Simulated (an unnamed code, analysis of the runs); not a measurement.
# Scatterers in a linear Bi chain, part 3 of 5

Aim: how strongly do single defects scatter electrons in this chain?

unnamed code; DFT PBE, plane waves, PAW; relaxation of a chain's period (the session's first sound run).

So far. Step 3 (The perfect wire): At the computed energy nearest the Fermi level there are 3 channels a spin, and the thermal average gives 3.00 G₀. Step 4 (Relaxation of the scattering region, 13 atoms, spin …): The largest force component on a free atom ends at 0.016 eV/Å, under the limit of 0.03. F ends nearest to Bi at 2.07 Å. 5 atoms of the wire itself, hydrogen apart, moved by over 0.45 Å, up to 1.69 Å.

## (5) Transmission, 13 atoms, spin none, defect F placed at the side, top site

This step: DFT PBE, plane waves, PAW; transmission of a junction in a chain (unnamed code).

The cell is now read as a scatterer between two semi-infinite leads, named by two sites one period apart. The scattering states in its self-consistent potential are matched to the leads' states at each energy. One point across is taken, as for a wire in vacuum.

input.yaml

```yaml
crystal:
  lattice:
    - [7.5, 0.0, 0.0]
    - [0.0, 7.5, 0.0]
    - [0.0, 0.0, 34.2608875023]
  atoms:
    - { symbol: Bi, position: [0.5, 0.5, 0.0] }
    - { symbol: Bi, position: [0.5, 0.5, 0.083333333] }
    - { symbol: Bi, position: [0.5, 0.5, 0.166666667] }
    - { symbol: Bi, position: [0.5, 0.5, 0.25] }
    - { symbol: Bi, position: [0.5, 0.2847930859, 0.3270146245] }
    - { symbol: Bi, position: [0.5, 0.2771022931, 0.4091575934] }
    - { symbol: Bi, position: [0.5, 0.3876697644, 0.5] }
    - { symbol: Bi, position: [0.5, 0.2771022931, 0.5908424066] }
    - { symbol: Bi, position: [0.5, 0.2847930859, 0.6729853755] }
    - { symbol: Bi, position: [0.5, 0.5, 0.75] }
    - { symbol: Bi, position: [0.5, 0.5, 0.833333333] }
    - { symbol: Bi, position: [0.5, 0.5, 0.916666667] }
    - { symbol: F, position: [0.5, 0.6641034822, 0.5] }
kpoints:
  mp_grid: { grid: [1, 1, 4] }
scf:
  occupations: { method: fermi_dirac, width: 0.05 }
hamiltonian:
  xc: pbe
output:
  transmission:
    e_range: [-2, 2]
    de: 0.035
    kmesh: [1, 1]
    reduced_basis: true
    leads: [[11, 0]]
  dos: { projected: true, e_range: [-4, 3] }
  write_potential: true
  write_density: true
  volumetric_format: npy
  elf: true
```

Launch:

```sh
> dft run input.yaml --threads 4 --pin off --max-ram 8192MiB --backend cpu --events-out ev --progress --plain --runs-dir out
```

Numbers of over 12 decimals in the logs are rounded to 6 here.

The log of the run:

```text
[...]
Crystal: 13 atoms, lattice volume = 1927.175 Å³
Basis set: ecut = 420 eV, 37683 PW (Γ)
Bands: 113, of which v1, the nominal top of the filled ones, is band 94 counted from 1 (93 counted from 0)
Symmetry: 4 space group operations
[...]
k-points: 3 of 4
[...]
SCF iter   1: F=—  HF=-149553.259175 eV  |F-HF|=—  |Δ(HF+E_count)|=         —  Δρ=2.48e-3  dr2=3.09e-1  ethr=1.77e-3  ⟨swp⟩=6.0  Hψ=1265  notcnv=0
[...]
SCF iter   9: F=-149553.224897 eV  HF=-149553.224897 eV  |F-HF|=1.03e-8  |Δ(HF+E_count)|=   1.77e-7  Δρ=9.29e-7  dr2=3.77e-8  ethr=5.35e-11  ⟨swp⟩=12.0  Hψ=1357  notcnv=0
SCF 1 converged in 9 iterations: F = -149553.224897 eV  dr2 = 3.77e-8
[...]
transmission: 43 of 258 steps passed
transmission: 86 of 258 steps passed
[...]
transmission: 258 of 258 steps passed
WARN: The output density's exchange-correlation potential varies sharply where the density is thin. Do not read a vacuum level from v_tot or v_xc, or from such a field of the output density. On a cell that repeats whose density bears no net charge and no dipole along the vacuum's axis use v_es (v_loc + v_h of the components); under efield.dipole_correction with no amplitude use v_es + v_field, which holds any externa [...]
SCF converged after 9 iterations
Free energy (F): -149553.224897 eV
[...]
Internal energy: -149553.142787 eV  (E = F + TS)
E sigma→0 (E₀):  -149553.183842 eV
Entropy (-TS):   -0.082111 eV (-6.316 meV/atom)
Fermi energy:    -1.393141 eV
[...]
--- Band table (eV) ---
  k-point 0: bands = [... 90 lower, -1.9708, -1.6322, -1.6153, -1.5801, -1.0220, -0.9125, -0.8290, -0.7448, ... 15 higher]
  k-point 1: bands = [... 90 lower, -1.7891, -1.7458, -1.6029, -1.4324, -1.0357, -1.0319, -0.9663, -0.6171, ... 15 higher]
  k-point 2: bands = [... 90 lower, -1.8228, -1.7218, -1.3653, -1.3116, -1.3108, -1.1591, -0.9377, -0.6180, ... 15 higher]
--- Transmission ---
  basis      : 497 plane waves across, 43 finite elements along
  points     : 1, standing for a mesh of 1 x 1
  unconverged: the k-mesh may be too coarse, since an axis without vacuum has one point: set a kmesh with more there, and mesh_tolerance
[...]
crystal 0  : Bi1, at the sites [11, 0], period 2.8551 Å, over 19.99 Å; its Hamiltonian steps by up to 42.8 meV: too much for a lead, lay more layers or, if its atoms are ordered, name the step of that order
[...]
filled         : 4.2 meV under the level at which it is neutral
    channels       : 3.000000e0 a spin
[...]
junction   : crystal 0 to crystal 0, 1.43 to 32.83 Å
    transmission   : 1.842793e0 a spin
    error estimate : 2.680394e-4 a spin from the reduction of the transverse basis, at the most 6.727582e-4 at -1.055000 eV
    conductance    : 2.5315e14 S/m² at 300 K (2.5305e14 on every other energy)
    error estimate : 0.0 % from the energy spacing and 0.0 % from band edges of the leads and from resonances (wavevectors taken as independent; lower de), 0.0 % from the reduction of the transverse basis, 5.8 % from the steps of its leads' Hamiltonians or their offsets (lay more layers), 0.3 % from the distance to neutral
    resistance     : 1.5304e-3 Ω µm² beyond half of each lead's own
```

Wall time 45 s (4 threads of Intel Xeon Platinum 8375C at 2.90GHz (Ice Lake), shared host); peak memory 2.7 GiB; 2.7 min of CPU time.

This step gave:

| Item | Value |
| --- | --- |
| energy at zero smearing | -149553.1838 eV |
| transmission at the energy nearest the Fermi level, one spin | 1.843 |
| step of the lead's Hamiltonian | 42.8 meV |
| conductance of the junction | 1.838 G₀ |

The transmission, one spin by energy, zero at the Fermi level:

```csv
energy (eV),"transmission, one spin"
-2.00,0.999
-1.90,0.981
-1.79,0.877
-1.69,0.662
-1.58,0.362
-1.48,0.282
-1.37,0.346
-1.23,0.692
-1.12,1.16
-1.02,1.40
-0.98,1.43
-0.92,1.36
-0.81,1.24
-0.70,1.21
-0.60,1.23
-0.49,1.32
-0.39,1.51
-0.28,1.79
-0.18,1.99
-0.14,1.99
-0.07,1.94
-0.01,1.84
0.07,1.76
0.17,1.67
0.28,1.63
0.38,1.60
0.48,1.53
0.59,1.40
0.69,1.35
0.80,1.38
0.91,1.44
1.01,1.49
1.11,1.55
1.22,1.58
1.36,1.36
1.47,1.11
1.57,0.967
1.68,0.903
1.78,0.850
1.89,0.922
1.99,0.979
```

Table of open channels of the lead, one spin by energy, zero at the Fermi level:

| energy (eV) | open channels of the lead, one spin |
| --- | --- |
| -2.000 | 1 |
| -1.895 | 1 |
| -1.790 | 1 |
| -1.685 | 1 |
| -1.615 | 1 |
| -1.510 | 3 |
| -1.405 | 3 |
| -1.300 | 3 |
| -1.195 | 3 |
| -1.090 | 3 |
| -0.985 | 3 |
| -0.915 | 3 |
| -0.810 | 3 |
| -0.705 | 3 |
| -0.600 | 3 |
| -0.495 | 3 |
| -0.390 | 3 |
| -0.285 | 3 |
| -0.215 | 3 |
| -0.110 | 3 |
| -0.005 | 3 |
| 0.100 | 3 |
| 0.205 | 3 |
| 0.310 | 3 |
| 0.415 | 3 |
| 0.485 | 3 |
| 0.590 | 3 |
| 0.695 | 3 |
| 0.800 | 3 |
| 0.905 | 3 |
| 1.010 | 3 |
| 1.115 | 3 |
| 1.185 | 3 |
| 1.290 | 3 |
| 1.395 | 3 |
| 1.500 | 3 |
| 1.605 | 3 |
| 1.710 | 3 |
| 1.815 | 3 |
| 1.885 | 1 |

Projected DOS an atom over height of the atomic layer and energy from the Fermi level. Layers: Bi Bi Bi Bi Bi Bi BiF Bi Bi Bi Bi Bi (hydrogen named only where alone); broadened by a Gaussian of 0.15 eV, since few k-points sample the long cell.

Ten even steps from '0' (0.00 states/eV) to '9' (3.11 states/eV), each cell a mean:
```
232333133323
123233133232
124254145242
322333133322
422424142422
221322122312
141422222414
242513231524
513413131431
435467176453
456498189465
777453035477
443221012234
001111011110
000110001100
000011011000
000111011100
000111011100
000000000000
221100000112
110000000001
000000000000
```
Columns: height of the atomic layer (Å) from 0 to 31.4 (not evenly spaced); rows upwards: energy from the Fermi level (eV) from -3.98 to 1.47.

Valence density in the cb plane at fractional x = 0.500, with atoms of Bi and F within 0.2 Å of it. It is the smooth field of the valence electrons, not physical close to the nuclei.

Ten steps, logarithmic in the rise over the least value, from '0' (0 e/Å³) to '9' (12 e/Å³), each cell a mean:
```
00000000000000000000000000000000000000000000
00000000000000000000000000000000000000000000
00000000000000000000000000000000000000000000
00000000000000000000011100000000000000000000
00000000000000000000245420000000000000000000
10000000000000000001478741000000000000000000
21000000000000000001489851000000000000000001
43100000000000000001478741000000000000000012
74210000000000000001245421000000000000000124
85311100000000000001244431000000000000011125
75321221111111111112477752111111111111221224
53223443221234432123688863212344322223443223
32235776432357753223688863223577532246775322
11236888633478875222467752224788743358886421
01236888633478875212344432125788753358887421
00135776432467764211112211124677642346775310
00123454322245542100000000012455422224543210
00011222111122221000000000001222211112221100
00000010000011110000000000000111100000110000
00000000000000000000000000000000000000000000
```
Columns run along c (16.0 Å, from fractional 0.27 to 0.73 of the cell), rows up along b (7.5 Å). Atoms in or near the plane, at fractional coordinates: Bi at (0.33, 0.28), Bi at (0.41, 0.28), Bi at (0.50, 0.39), Bi at (0.59, 0.28), Bi at (0.67, 0.28), F at (0.50, 0.66).

Electrostatic potential energy in the cb plane at fractional x = 0.500, with atoms of Bi and F within 0.2 Å of it. With pseudopotentials it is smooth inside the atoms' cores, unlike the true potential.

Values in eV, 11 rows by 16 columns, each cell a mean:
```
  3   3   3   3   3   3   3   3   4   3   3   3   3   3   3   3
  3   3   3   3   3   3   4   4   4   4   3   3   3   3   3   3
  2   3   3   3   3   3   4   1  -6   4   4   3   3   3   3   3
 -2   2   3   3   3   3   4 -14 -33   4   3   3   3   3   3   1
-24   1   2   3   3   3   3  -5 -15   2   3   3   3   3   2  -6
-41  -1  -1   2   1   0   0 -22 -38  -3   1   0   2   0  -1 -12
-15 -13 -32  -4 -16 -22  -3 -50 -78  -9 -11 -26  -3 -20 -26  -6
 -1 -39 -83 -15 -55 -70  -6 -28 -49  -6 -40 -80 -14 -59 -70  -5
  1 -25 -62 -10 -42 -57  -4  -3  -6  -1 -30 -65 -10 -41 -50  -2
  2  -3  -7   0  -6  -8   1   1   1   1  -4  -9   0  -5  -6   1
  3   2   2   2   2   2   2   3   3   3   2   2   2   2   2   2
```
Columns run along c (16.0 Å, from fractional 0.27 to 0.73 of the cell; values clipped at the 3rd and 97th percentile), rows up along b (7.5 Å). Atoms in or near the plane, at fractional coordinates: Bi at (0.33, 0.28), Bi at (0.41, 0.28), Bi at (0.50, 0.39), Bi at (0.59, 0.28), Bi at (0.67, 0.28), F at (0.50, 0.66).

ELF in the cb plane at fractional x = 0.500, with atoms of Bi and F within 0.2 Å of it. It is the smooth field of the valence electrons, not physical close to the nuclei.

Values, 11 rows by 16 columns, each cell a mean:
```
0.00 0.06 0.15 0.14 0.23 0.22 0.03 0.00 0.01 0.01 0.14 0.26 0.17 0.15 0.10 0.01
0.07 0.00 0.00 0.01 0.02 0.01 0.01 0.12 0.17 0.03 0.00 0.02 0.02 0.01 0.00 0.03
0.44 0.09 0.00 0.00 0.00 0.00 0.07 0.53 0.66 0.21 0.00 0.00 0.00 0.00 0.02 0.30
0.56 0.22 0.03 0.06 0.07 0.02 0.08 0.68 0.70 0.30 0.01 0.05 0.08 0.03 0.08 0.49
0.45 0.28 0.18 0.33 0.34 0.17 0.05 0.41 0.54 0.13 0.09 0.29 0.37 0.23 0.18 0.46
0.35 0.35 0.40 0.53 0.51 0.42 0.24 0.29 0.28 0.25 0.34 0.47 0.55 0.44 0.35 0.41
0.39 0.40 0.39 0.48 0.43 0.42 0.40 0.32 0.21 0.41 0.43 0.41 0.49 0.41 0.39 0.39
0.36 0.36 0.17 0.39 0.28 0.25 0.39 0.40 0.37 0.37 0.35 0.20 0.39 0.27 0.25 0.38
0.27 0.45 0.29 0.38 0.34 0.32 0.35 0.29 0.37 0.25 0.42 0.27 0.38 0.35 0.35 0.39
0.18 0.53 0.49 0.40 0.48 0.53 0.32 0.06 0.07 0.15 0.52 0.50 0.41 0.46 0.53 0.35
0.06 0.38 0.46 0.32 0.47 0.53 0.20 0.01 0.01 0.07 0.44 0.53 0.34 0.40 0.46 0.17
```
Columns run along c (16.0 Å, from fractional 0.27 to 0.73 of the cell), rows up along b (7.5 Å). Atoms in or near the plane, at fractional coordinates: Bi at (0.33, 0.28), Bi at (0.41, 0.28), Bi at (0.50, 0.39), Bi at (0.59, 0.28), Bi at (0.67, 0.28), F at (0.50, 0.66).

By hand: the program gives 2.5315 × 10^14 S/m² over the cell's cross-section of 56.25 Å² = 5.625 × 10^-19 m², so one cell conducts 1.424 × 10^-4 S. Divided by G0 = 2e²/h = 7.748 × 10^-5 S this is 1.84 G0, a resistance of 7.02 kΩ.

The conductance is 1.84 G₀, with 3 channels a spin open in the lead. The lead's Hamiltonian steps by 42.8 meV, which the program calls too much for a lead. The largest term of the program's error estimate is 6 %.

## (6) Landauer integrals, 13 atoms

This step: Landauer integrals over the computed T(E), interpolated linearly between its energies (analysis of the runs above).

Conductance and thermopower are moments of T(E) over the thermal window; sliding the window along E stands for a gate that leaves T(E) rigid.

This step gave:

```yaml
conductance_at_300_k_interpolated_from_t_e: 1.838 G₀
thermopower_at_300_k: 4.827 μV/K
lorenz_number_over_l0: 0.9987
```

T(E) held rigid; rough near sharp steps of T(E). Table of conductance at 300 K by shift of the leads' level:

```
shift of the leads' level (eV)  conductance at 300 K (G₀)
                         -1.65                      0.563
                         -1.55                      0.316
                         -1.45                      0.299
                         -1.40                      0.331
                         -1.30                      0.477
                         -1.20                      0.846
                         -1.10                       1.20
                         -1.05                       1.32
                         -0.95                       1.38
                         -0.85                       1.28
                         -0.75                       1.22
                         -0.65                       1.22
                         -0.60                       1.24
                         -0.50                       1.33
                         -0.40                       1.49
                         -0.30                       1.74
                         -0.20                       1.94
                         -0.15                       1.97
                         -0.05                       1.90
                          0.05                       1.78
                          0.15                       1.69
                          0.20                       1.66
                          0.30                       1.62
                          0.40                       1.59
                          0.50                       1.51
                          0.60                       1.40
                          0.65                       1.37
                          0.75                       1.37
                          0.85                       1.41
                          0.95                       1.46
                          1.05                       1.51
                          1.10                       1.54
                          1.20                       1.57
                          1.30                       1.48
                          1.40                       1.26
                          1.45                       1.15
                          1.55                      0.995
                          1.65                      0.918
```

T(E) held rigid; rough near sharp steps of T(E). Thermopower at 300 K against shift of the leads' level:

```csv
shift of the leads' level (eV),thermopower at 300 K (μV/K)
-1.6,42.9
-1.4,-18.6
-1.2,-36.3
-1.0,-3.59
-0.8,3.57
-0.6,-3.14
-0.4,-10.5
-0.2,-4.13
0.0,4.83
0.2,2.25
0.4,2.41
0.6,4.45
0.8,-2.54
1.0,-2.32
1.2,0.555
1.4,13.5
1.6,5.95
```

The two levels move by half the bias each and T(E) is held rigid. Current from the zero-bias T(E) against bias:

```
bias (V)  current from the zero-bias T(E) (μA)
   0.000                                     0
   0.100                                  14.2
   0.200                                  28.5
   0.300                                  42.7
   0.400                                  56.8
   0.500                                  70.5
   0.600                                  83.8
   0.700                                  96.6
   0.800                                   109
   0.900                                   120
   1.000                                   132
   1.100                                   142
   1.200                                   153
   1.300                                   163
   1.400                                   173
   1.500                                   183
   1.600                                   193
   1.700                                   203
   1.800                                   214
   1.900                                   225
   2.000                                   236
```

By hand, Mott's formula: S = −(π²k²T/3e) d ln T/dE, and π²k²T/3e = 7.33 μV/K × eV at 300 K. The computed T is 1.94 at -0.075 eV and 1.76 at +0.065 eV, so d ln T/dE ≈ -0.696 per eV and S ≈ 5.10 μV/K, against 4.83 from the integrals.

The thermopower is 4.83 μV/K. The Lorenz ratio is 1.00, where the Wiedemann-Franz law gives 1. Moving the level by up to 0.1 eV either way gives 2.6 to 4.8 μV/K.

(Part 3 of 5 ends here.)

[Logs are printed without paths, hosts, clocks, repeated set-up lines and the standing remarks that a program may print on its own settings, such as how far it seeks lower states.]

[Hosts, paths, dates, database ids (printed as entryN), source tags and the programs' standing remarks are cut or masked in the printed files.]
